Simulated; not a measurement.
# KYTeSe (built on the sites of a database entry of KYTe2): from the cell to its phonons, part 2 of 2

Wanted: phonon frequencies of KYTeSe (built on the sites of a database entry of KYTe2) and what follows from them.

DFT PBEsol, scalar-relativistic, plane waves, norm-conserving pseudopotentials.

So far. Step 4 (Tight relaxation): The largest force component left is 0.61 meV/Å and the pressure is 0.000 GPa, within the tolerances set. The cell now holds 31.05 Å³/atom. The relaxed cell has a = 4.275, c = 23.535 Å (conventional setting).

The structure was built from a prototype and need not be the compound's stable phase.

In doubt: the program warns that the response may not be converged on this k-mesh (step 5), which bears on the force constants and all frequencies.

### 5. Zone-centre response

The zone centre is the only wavevector solved here; it holds the modes that light can see, as far as symmetry allows. The response to a homogeneous field gives the Born charges and the dielectric tensor.

Input file input.yaml:

```yaml
crystal:
  lattice:
    - [2.1377149897, 1.2342103248, 7.8450330749]
    - [-2.1377149897, 1.2342103248, 7.8450330749]
    - [0.0, -2.4684206495, 7.8450330749]
  atoms:
    - { symbol: K, position: [0.5046005657, 0.5046005657, 0.5046005657] }
    - { symbol: "Y", position: [-0.0058783092, -0.0058783092, -0.0058783092] }
    - { symbol: Se, position: [0.264481193, 0.264481193, 0.264481193] }
    - { symbol: Te, position: [0.7367965504, 0.7367965504, 0.7367965504] }
kpoints:
  mp_grid: { grid: [6, 6, 6] }
hamiltonian:
  xc: pbesol
  pseudopotentials: { kind: nc }
scf:
  occupations: { method: fixed }
output:
  eigenvalues: true
phonons:
  method: dfpt
  dielectric: true
  rigid_motions: translations
```

Started as:

```
dft run input.yaml --threads 8 --pin off --max-ram 14336MiB --backend cpu --events-out ev --progress --plain --runs-dir out
```

Numbers of over 12 decimals in the logs are rounded to 6 here.

Log:

```text
[...]
Crystal: 4 atoms, lattice volume = 124.190 Å³
Basis set: ecut = 1170.089609 eV, 11227 PW (Γ), exchange–correlation on 192×192×192 points (8 copies of the dense FFT grid, shifted against one another)
Bands: 32, of which v1, the nominal top of the filled ones, is band 26 counted from 1 (25 counted from 0)
Symmetry: 6 space group operations
k-points: 68 of 216 (irreducible under 2 space group operations, time reversal used)
[...]
SCF iter   1: F=—  HF=-8076.653318 eV  |F-HF|=—  |Δ(HF+E_count)|=         —  Δρ=5.20e-2  dr2=7.26e0  ethr=3.10e-3  ⟨swp⟩=6.1  Hψ=8397  notcnv=0  defer=218
[...]
SCF iter  12: F=-8074.363474 eV  HF=-8074.363474 eV  |F-HF|=5.46e-12  |Δ(HF+E_count)|=  1.64e-10  Δρ=1.16e-7  dr2=1.49e-11  ethr=1.00e-12  ⟨swp⟩=24.6  Hψ=20475  notcnv=0
SCF 1 converged in 12 iterations: F = -8074.363474 eV  dr2 = 1.49e-11
NSCF: frozen V_eff on 5 k-points
DFPT response loops at Γ: preconditioner auto → Resta (q_TF=auto, 2.360 Å⁻¹)  ε∞=7.0 (no band partly filled); β = 1.00, the filter's whole step (`scf.mixing.beta` (0.50) is not read by the response loops at its default; to damp them type it under 1.00, their step now; it binds the ground state too); Broyden in place of MSR1
── the response to a field inside a basis, on 12×12×12 k-points: an SCF that follows is theirs, and a resumed run solves both again ──
Bands: 27, of which v1, the nominal top of the filled ones, is band 26 counted from 1 (25 counted from 0)
k-points: 182 of 1728 (time reversal used)
[...]
Eigensolver: Dense (182 Hₖ)
SCF iter   1: F=—  HF=-8074.331611 eV  |F-HF|=—  |Δ(HF+E_count)|=         —  Δρ=1.87e-4  dr2=3.86e-5  ethr=1.00e-1
[...]
SCF iter   4: F=-8074.331608 eV  HF=-8074.331608 eV  |F-HF|=9.81e-9  |Δ(HF+E_count)|=   1.59e-7  Δρ=4.45e-6  dr2=2.88e-8  ethr=7.87e-10
SCF 1 converged in 4 iterations: F = -8074.331608 eV  dr2 = 2.88e-8
[...]
WARN: field response: ε∞ stands inside a basis, on 12×12×12 points; the force constants stand on the 6×6×6 k-mesh, whose period is 11.04 times the interband length at k = (0.0000, 0.0000, 0.0000), direct gap 2.266 eV, under 14: take them and everything formed from them as unconverged, and compare with a denser kpoints.mp_grid
SCF converged after 12 iterations
Free energy (F): -8074.363474 eV
[...]
Internal energy: -8074.363474 eV  (E = F + TS)
E sigma→0 (E₀):  -8074.363474 eV
Fermi energy:    7.372411 eV
[...]
--- Band table (eV; the first three rows and the last of 68) ---
  k-point 0: bands = [... 22 lower, 5.3259, 6.6702, 7.3724, 7.3724, 9.6387, 9.6387, 9.6619, 10.0659, ... 2 higher]
  k-point 1: bands = [... 22 lower, 5.3683, 6.1209, 6.7422, 7.0020, 9.4364, 10.0110, 10.1324, 10.7449, ... 2 higher]
  k-point 2: bands = [... 22 lower, 5.0982, 5.4054, 6.2581, 6.5665, 9.0787, 10.7271, 10.7315, 11.1992, ... 2 higher]
  k-point 67: bands = [... 22 lower, 5.3619, 5.6415, 7.2513, 7.2513, 9.6752, 9.6752, 9.8918, 11.0634, ... 2 higher]
--- Phonons (Γ-DFPT): 8 representative perturbations + reference, on 68 of 216 k-points (Σ response iterations 32) ---
  k mesh reduced under 2 symmetry operations, with k and −k counted as one. Each operation leaves every solved perturbation unchanged. A smaller set is not considered because the run solves the response to a homogeneous field
  ASR residual: 5.429e-5 → 0.000e0 eV/Å²; symmetrization residual: 2.427e-4 eV/Å²
  ASR residual per site (eV/Å²): 4.21e-5 3.81e-5 5.10e-5 5.43e-5
  Γ frequencies (cm⁻¹): 0.00 0.00 0.00 96.79 96.79 105.42 105.42 135.19 138.34 138.83 138.83 196.54
  ε∞ (high-frequency dielectric tensor):
        7.195934     0.000000     0.000000
        0.000000     7.195934    -0.000000
        0.000000    -0.000000     4.923371
  ε⁰ (static dielectric tensor: ions relaxed, cell fixed):
       15.547328    -0.000000    -0.000000
       -0.000000    15.547328    -0.000000
       -0.000000    -0.000000     8.294721
  ε⁰ − ε∞ (ionic part):
        8.351394    -0.000000    -0.000000
       -0.000000     8.351394    -0.000000
       -0.000000    -0.000000     3.371350
  softest optical mode at Γ: 96.79 cm⁻¹; the repairs (sum rule, projections) moved no ω² at Γ by more than (4.53 cm⁻¹)²
  Born effective charges Z* (e; rows j = field, columns β = displacement):
    site 0:
         0.99554    0.00000   -0.00000
         0.00000    0.99554    0.00000
        -0.00000    0.00000    1.83294
    site 1:
         4.37209    0.00000   -0.00000
         0.00000    4.37209   -0.00000
         0.00000   -0.00000    1.61428
    site 2:
        -2.82378   -0.00000    0.00000
        -0.00000   -2.82378    0.00000
         0.00000    0.00000   -1.82288
    site 3:
        -2.54385   -0.00000    0.00000
        -0.00000   -2.54385    0.00000
         0.00000    0.00000   -1.62434
  Z* charge neutrality: 5.739e-3 e pre-enforcement
  solved inside a basis spanned on kpoints, on 12×12×12 k-points, its susceptibility summed on 14×14×14: ε∞ is read to err by 3.5e-2, Z* by 3.2e-2 e (field_mesh: kpoints solves on kpoints); Z* is corrected for what the basis lacks
  optical modes at Γ without the LO–TO term, one row a degenerate level:
      ω (cm⁻¹)  modes    IR ((D/Å)²/amu)
         96.79      2             0.0590
        105.42      2             0.8083
        135.19      1             2.3705
        138.34      1             0.8215
        138.83      2            17.2220
        196.54      1             0.9144
  optical modes at Γ + LO–TO along q̂ = [1.0000, 0.0000, 0.0000]:
      ω (cm⁻¹)  modes    IR ((D/Å)²/amu)
         96.79      1             0.0295
         96.89      1             0.0022
        105.42      1             0.4041
        106.70      1             0.0309
        135.19      1             2.3705
        138.34      1             0.8215
        138.83      1             8.6110
        196.54      1             0.9144
        201.42      1             9.0115
  optical modes at Γ + LO–TO along q̂ = [0.0000, 1.0000, 0.0000]:
      ω (cm⁻¹)  modes    IR ((D/Å)²/amu)
         96.79      1             0.0295
         96.89      1             0.0022
        105.42      1             0.4041
        106.70      1             0.0309
        135.19      1             2.3705
        138.34      1             0.8215
        138.83      1             8.6110
        196.54      1             0.9144
        201.42      1             9.0115
  optical modes at Γ + LO–TO along q̂ = [0.0000, 0.0000, 1.0000]:
      ω (cm⁻¹)  modes    IR ((D/Å)²/amu)
         96.79      2             0.0590
        105.42      2             0.8083
        137.48      1             0.0040
        138.83      2            17.2220
        164.98      1             1.6683
        210.35      1             2.4342
```

The job ended after 5.3 min (8 threads of AMD EPYC 9R14 (Zen 4), shared host; peak memory 6.4 GiB; 39 min of CPU time).

The column dr2 measures how far the density is from self-consistency, as an energy; F and HF (Harris–Foulkes) agree once it is small.

Numbers from this step:

| Quantity | Value |
| --- | --- |
| sum-rule residual before enforcement | 5.43e-5 eV/Å² |
| miss of the charge sum rule | 0.005739 e |
| estimated error of the dielectric tensor | 0.03485 |
| estimated error of the Born charges | 0.03201 e |
| point group | 3m |
| highest optical mode at the zone centre (no LO-TO term) | 196.5 cm⁻¹ |
| lowest optical zone-centre mode | 96.79 cm⁻¹ |
| mean high-frequency dielectric constant | 6.438 |
| largest Born charge (third of the trace) | 3.453 e |
| mean static dielectric constant | 13.13 |
| top of the zone-centre spectrum with the field | 210.3 cm⁻¹ |

Without the LO-TO term. Patterns of degenerate modes are one choice out of their space. Modes at Γ, with each element's share of the kinetic energy:

| mode | frequency (cm⁻¹) | symmetry | K % | Y % | Se % | Te % |
| --- | --- | --- | --- | --- | --- | --- |
| 1 | 0.0 | acoustic | 12 | 27 | 24 | 38 |
| 2 | 0.0 | acoustic | 12 | 27 | 24 | 38 |
| 3 | 0.0 | acoustic | 12 | 27 | 24 | 38 |
| 4 | 96.8 | E | 84 | 13 | 0 | 3 |
| 5 | 96.8 | E | 84 | 13 | 0 | 3 |
| 6 | 105.4 | E | 0 | 11 | 35 | 55 |
| 7 | 105.4 | E | 0 | 11 | 35 | 55 |
| 8 | 135.2 | A1 | 69 | 0 | 0 | 30 |
| 9 | 138.3 | A1 | 14 | 1 | 62 | 23 |
| 10 | 138.8 | E | 4 | 50 | 42 | 4 |
| 11 | 138.8 | E | 4 | 50 | 42 | 4 |
| 12 | 196.5 | A1 | 5 | 72 | 14 | 9 |

Displacements in mode 5 (96.8 cm⁻¹), the largest set to 1:
```
K1   0.01  1.00  0.00
Y2   0.00 -0.26  0.00
Se3  0.00 -0.04  0.00
Te4  0.00 -0.11  0.00
```

Displacements in mode 12 (196.5 cm⁻¹), the largest set to 1:
```
K1   0.00  0.00 -0.40
Y2   0.00  0.00  1.00
Se3  0.00  0.00 -0.47
Te4  0.00  0.00 -0.29
```

Optical modes at the zone centre, without and with the macroscopic field of the longitudinal modes; each column is sorted by frequency, so a row need not hold one and the same mode. Modes with and without the field, by row:

| rank among optical modes | no field (cm⁻¹) | q along (1, 0, 0) (cm⁻¹) | q along (0, 0, 1) (cm⁻¹) |
| --- | --- | --- | --- |
| 1 | 96.8 | 96.8 | 96.8 |
| 2 | 96.8 | 96.9 | 96.8 |
| 3 | 105.4 | 105.4 | 105.4 |
| 4 | 105.4 | 106.7 | 105.4 |
| 5 | 135.2 | 135.2 | 137.5 |
| 6 | 138.3 | 138.3 | 138.8 |
| 7 | 138.8 | 138.8 | 138.8 |
| 8 | 138.8 | 196.5 | 165 |
| 9 | 196.5 | 201.4 | 210.3 |

Born charge (rows field, columns displacement) (e), principal values of the symmetric part by kind of site:

| atom | atoms with these values | low | middle | high | mean |
| --- | --- | --- | --- | --- | --- |
| K1 | 1 | 1.00 | 1.00 | 1.83 | 1.27 |
| Y2 | 1 | 1.61 | 4.37 | 4.37 | 3.45 |
| Se3 | 1 | -2.82 | -2.82 | -1.82 | -2.49 |
| Te4 | 1 | -2.54 | -2.54 | -1.62 | -2.24 |

In full for Se3:

```
-2.82  0.00  0.00
 0.00 -2.82  0.00
 0.00  0.00 -1.82
```

High-frequency dielectric tensor:

```
7.20 0.00 0.00
0.00 7.20 0.00
0.00 0.00 4.92
```

Static dielectric tensor (ions relaxed, fixed cell):

```
15.55  0.00  0.00
 0.00 15.55  0.00
 0.00  0.00  8.29
```

Transverse modes. Lines of the infrared spectrum (strongest = 100):

| position (cm⁻¹) | relative intensity |
| --- | --- |
| 97 | 0.3 |
| 105 | 4.7 |
| 135 | 14 |
| 138 | 4.8 |
| 139 | 100 |
| 196 | 5.3 |

Before it was imposed, the acoustic sum rule was missed by 5.4e-5 eV/Å² and the charge sum rule by 0.0057 e. Small misses are needed for a sound result but don't prove that mesh and cutoff are converged. The lowest optical mode is real, 96.8 cm⁻¹.

The log warns of the k mesh: “the force constants stand on the 6×6×6 k-mesh, whose period is 11.04 times the interband length at k = (0.0000, 0.0000, 0.0000), direct gap 2.266 eV, under 14: take them and everything formed from them as unconverged”.

### 6. Isotope substitution, element K, natural mass 39.0983 amu

An isotope changes the mass and not the force constants, so no new electronic calculation is needed; the shifts show which modes move this element.

The same force constants with the mass of K changed from 39.098 to 40.962 u (phonopy, no LO-TO term). Both lists are sorted by frequency; levels can cross, so a row need not hold one and the same mode. Modes under 3 cm⁻¹ are left out. Isotope shifts, by row:

| q | rank | natural mass (cm⁻¹) | changed mass (cm⁻¹) |
| --- | --- | --- | --- |
| 0 0 0 | 4 | 96.79 | 94.91 |
| 0 0 0 | 5 | 96.79 | 94.91 |
| 0 0 0 | 6 | 105.4 | 105.4 |
| 0 0 0 | 7 | 105.4 | 105.4 |
| 0 0 0 | 8 | 135.2 | 132.8 |
| 0 0 0 | 9 | 138.3 | 138.1 |
| 0 0 0 | 10 | 138.8 | 138.7 |
| 0 0 0 | 11 | 138.8 | 138.7 |
| 0 0 0 | 12 | 196.5 | 196.3 |

A mode of this element alone would shift by -2.30 %. The highest zone-centre frequency without the field goes from 196.5 to 196.3 cm⁻¹ (-0.1 %). The product of the frequency ratios over all optical modes at Γ is 0.940; the product rule, (m/m′)^(3k/2) (M′/M)^(3/2) with k = 1 such atoms and M the mass of the cell, gives 0.940.

### 7. Isotope substitution, element Se, natural mass 78.971 amu

The same for Se, from 78.97 to 81.92 u.

A mode of this element alone would shift by -1.81 %. The highest zone-centre frequency without the field goes from 196.5 to 196.1 cm⁻¹ (-0.2 %). The product of the frequency ratios over all optical modes at Γ is 0.959; the product rule, (m/m′)^(3k/2) (M′/M)^(3/2) with k = 1 such atoms and M the mass of the cell, gives 0.959.

### 8. Another isotope, element Te, natural mass 127.6 amu

The same for Te, from 127.60 to 129.91 u.

A mode of this element alone would shift by -0.89 %. The highest zone-centre frequency without the field goes from 196.5 to 196.4 cm⁻¹ (-0.1 %). The product of the frequency ratios over all optical modes at Γ is 0.983; the product rule, (m/m′)^(3k/2) (M′/M)^(3/2) with k = 1 such atoms and M the mass of the cell, gives 0.984.

### 9. Results

```yaml
space_group_after_relaxation_within_0p01_a: R3m
volume_per_atom: 31.0 Å³
gap_on_the_k_mesh: 1.23 eV
highest_optical_mode_at_the_zone_centre_no_lo_to_term: 197 cm⁻¹
top_of_the_zone_centre_spectrum_with_the_field: 210 cm⁻¹
lowest_optical_zone_centre_mode: 96.8 cm⁻¹
mean_high_frequency_dielectric_constant: 6.44
mean_static_dielectric_constant: 13.1
largest_born_charge_third_of_the_trace: 3.45 e
imaginary_modes_at_gamma_the_only_wavevector_solved: none
```

The structure is stable against zone-centre distortions, since no mode there is imaginary; other wavevectors were not solved, so zone-boundary instabilities are untested. Without the field, the optical modes at Γ span 97 to 197 cm⁻¹. No dispersion was computed. The highest mode in this list at Γ, 196.5 cm⁻¹, is mostly motion of Y (72 % of the kinetic energy). With the macroscopic field of the longitudinal modes the top of the zone-centre spectrum lies at 210 cm⁻¹, against 197 cm⁻¹ without it. Lattice motion raises the mean dielectric constant from 6.438 to 13.13. The strongest infrared line is at 139 cm⁻¹. With the field response the log warns that the k mesh is coarse for the force constants too, so the frequencies may not be converged. Spin-orbit coupling is left out, which can matter for the heavy elements here. The starting cell was built on a prototype and not taken from a measurement, so the phase need not exist. These are harmonic frequencies at zero temperature: anharmonic shifts, linewidths and thermal expansion are left out.

[Logs are printed without paths, hosts, clocks, repeated set-up lines and the standing remarks that a program may print on its own settings, such as how far it seeks lower states.]

[Hosts, paths, dates, database ids (printed as entryN), source tags and the programs' standing remarks are cut or masked in the printed files.]
